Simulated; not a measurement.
# Twisted 1T-MgBr2 bilayer, 21.79° (42 atoms): taking the cell apart: runs compared

How much energy holds the two parts of twisted 1T-MgBr2 bilayer, 21.79° (42 atoms) together, how does it fall off with distance, and how much does it hang on the functional?

Computed with an electronic-structure code: Kohn-Sham DFT, revPBE+D3(BJ), PAW (set soft_2), plane waves.

## (1) The cell as built

The cell holds 42 atoms: 14 Mg and 28 Br. Its edges and angles: a = 10.107 Å, b = 10.107 Å, c = 21.120 Å, α = 90.0°, β = 90.0°, γ = 120.0°. It derives from MgBr2 (1T-MgBr2). 1T-MgBr2 (a = 3.82 Å) under 1T-MgBr2 (a = 3.82 Å), bilayer, commensurate cell of 7 unit cells a layer, twist 21.79 deg; facing planes 3.12 Å apart; 12 Å of vacuum; layers as built, displaced by a Gaussian of 0.01 Å. Regions: layer 1, 21 atoms (7 Mg and 14 Br); layer 2, 21 atoms (7 Mg and 14 Br). Vacuum lies along c.

## (2) The reference run

The reference is a single point at the end of the relaxation.

The parts (lower: layer 1 and upper: layer 2) keep their atoms where they stand in it, and shifted cells move the upper part rigidly.

Its input, with most atom lines left out:

```yaml
crystal:
  lattice:
    - [10.1068, 0.0, 0.0]
    - [-5.0534, 8.75275, 0.0]
    - [0.0, 0.0, 21.12]
  atoms:
    - { symbol: Mg, position: [0.99916, 0.99826, 0.34861] }
    - { symbol: Br, position: [0.19164, 0.23612, 0.41851] }
    - { symbol: Br, position: [0.23805, 0.0461, 0.27605] }
    - { symbol: Mg, position: [0.14236, 0.42754, 0.34776] }
    - { symbol: Br, position: [0.3308, 0.6647, 0.41951] }
    - { symbol: Br, position: [0.38058, 0.47618, 0.27539] }
    - { symbol: Mg, position: [0.28552, 0.85748, 0.34879] }
    [... atom lines 8 to 42 left out ...]
kpoints:
  mp_grid: { grid: [3, 3, 1] }
hamiltonian:
  xc: revpbe
  dispersion: d3bj
scf:
  occupations: { method: fixed }
output:
  forces: true
  populations: true
  dos:
    method: { smearing: { sigma: 0.15 } }
    de: 0.1
    projected:
      site_lists:
        Br: [Br]
        Mg: [Mg]
        layer_1: [0, 1, 2, 3, 4, 5, 6, 7, 8, 9, 10, 11, 12, 13, 14, 15, 16, 17, 18, 19, 20]
        layer_2: [21, 22, 23, 24, 25, 26, 27, 28, 29, 30, 31, 32, 33, 34, 35, 36, 37, 38, 39, 40, 41]
  eigenvalues: true
  write_density: true
  write_potential: true
  volumetric_format: npy
  elf: true
```

- free energy per atom: -2502.3286 eV/atom
- r.m.s. force component: 0.00938 eV/Å

Filled and empty levels are parted by 4.86 eV (on the run's k-points); a semilocal functional tends to put such gaps too low.

## (3) The runs

Each row is one run, on 4 threads of Arm Neoverse V1, shared host. The free energy is the program's total, comparable only between runs with the same functional, potentials and atoms, or as a whole against its parts.

| run | atoms | outcome | ionic steps, all passes | free energy (eV) | time | host memory (GiB) |
| --- | --- | --- | --- | --- | --- | --- |
| Single point at the start | 42 | converged | - | -105097.470 | 62 s | 5.9 |
| Relaxation | 42 | converged | 4 | -105097.802 | 3 min | 5.9 |
| Single point at the relaxed geometry | 42 | converged | - | -105097.802 | 2.3 min | 6.8 |
| The lower part alone | 21 | converged | - | -52548.225 | 47 s | 3.8 |
| The upper part alone | 21 | converged | - | -52548.225 | 50 s | 3.8 |
| Upper part moved by +0.3 Å | 42 | converged | - | -105097.753 | 82 s | 6.3 |
| Upper part moved by -0.3 Å | 42 | converged | - | -105097.541 | 81 s | 6.3 |
| Upper part moved by +0.8 Å | 42 | converged | - | -105097.472 | 86 s | 6.3 |
| Upper part moved by +1.6 Å | 42 | converged | - | -105097.064 | 83 s | 6.3 |
| Upper part moved by +3 Å | 42 | converged | - | -105096.744 | 77 s | 6.3 |
| Whole cell, LDA | 42 | converged | - | -102112.805 | 62 s | 5.7 |
| Lower part, LDA | 21 | converged | - | -51056.185 | 25 s | 3.3 |
| Upper part, LDA | 21 | converged | - | -51056.185 | 25 s | 3.3 |
| Whole cell, PBE+D4 | 42 | converged | - | -104933.691 | 57 s | 5.9 |
| Lower part, PBE+D4 | 21 | converged | - | -52466.466 | 28 s | 3.5 |
| Upper part, PBE+D4 | 21 | converged | - | -52466.466 | 24 s | 3.5 |

In some runs the program notes that the exchange-correlation potential is rough where the density is thin.

## (4) Interaction energy

Whole cell less its two parts, each frozen at the geometry of the whole and solved in the same cell with the same functional, so that energy zeros cancel. The upper part is 'layer 2' and the lower part 'layer 1'. The nearest atoms of the two parts stand 3.53 Å apart. The face is 88.46 Å².

| functional | interaction energy (eV) | of it, the added dispersion term (eV) | per area (meV/Å²) | per area (J/m²) | per atom of the upper part (meV) |
| --- | --- | --- | --- | --- | --- |
| revPBE+D3(BJ) | -1.352 | -2.101 | -15.3 | -0.24 | -64.4 |
| LDA | -0.436 | - | -4.9 | -0.08 | -20.8 |
| PBE+D4 | -0.760 | -1.052 | -8.6 | -0.14 | -36.2 |

## (5) Energy against separation

The upper part is moved rigidly along the normal from its place in the reference.

| shift (Å) | energy change (eV) | per area (meV/Å²) | share of the binding lost (%) | gap (eV) |
| --- | --- | --- | --- | --- |
| -0.3 | 0.261 | 2.95 | - | 4.76 |
| +0.0 | 0.000 | 0.00 | - | 4.86 |
| +0.3 | 0.049 | 0.56 | 4 | 4.86 |
| +0.8 | 0.330 | 3.73 | 24 | 4.87 |
| +1.6 | 0.738 | 8.34 | 55 | 4.88 |
| +3.0 | 1.059 | 11.97 | 78 | 4.90 |

## (6) Levels of whole and parts

| cell | gap (eV) | vacuum level at the upper face, over the highest filled level, or over E_F where no gap is given (eV) | moment (μB) |
| --- | --- | --- | --- |
| whole | 4.86 | 7.27 | no spin |
| lower part | 4.99 | 7.24 | no spin |
| upper part | 4.99 | 7.26 | no spin |

## (7) Findings

The parts bind with 15.3 meV/Å² (1.35 eV for the cell) at the level revPBE+D3(BJ), the size of van der Waals binding between sheets. The added dispersion term contributes -2.101 eV, the functional itself 0.749 eV. At this one geometry the functionals range from -15.3 (revPBE+D3(BJ)) to -4.9 meV/Å² (LDA). The curvature over ±0.3 Å is 0.62×10²⁰ N/m³, and the energy rises faster on the near side. At +3.0 Å, 78 % of the binding is lost; the shift also narrows the vacuum to the periodic image. On the run's k-points the gap of the whole, 4.86 eV, lies 0.13 eV under the smaller of the parts'.

**Limits.** The parts are frozen, so the energy of their deformation isn't counted. No correction is made for dipoles across the vacuum, and the parts also feel their periodic images through it.

The DFT runs together took 18 min of wall time.

[Logs are printed without paths, hosts, clocks, repeated set-up lines and the standing remarks that a program may print on its own settings, such as how far it seeks lower states.]

[Hosts, paths, dates, database ids (printed as entryN), source tags and the programs' standing remarks are cut or masked in the printed files.]
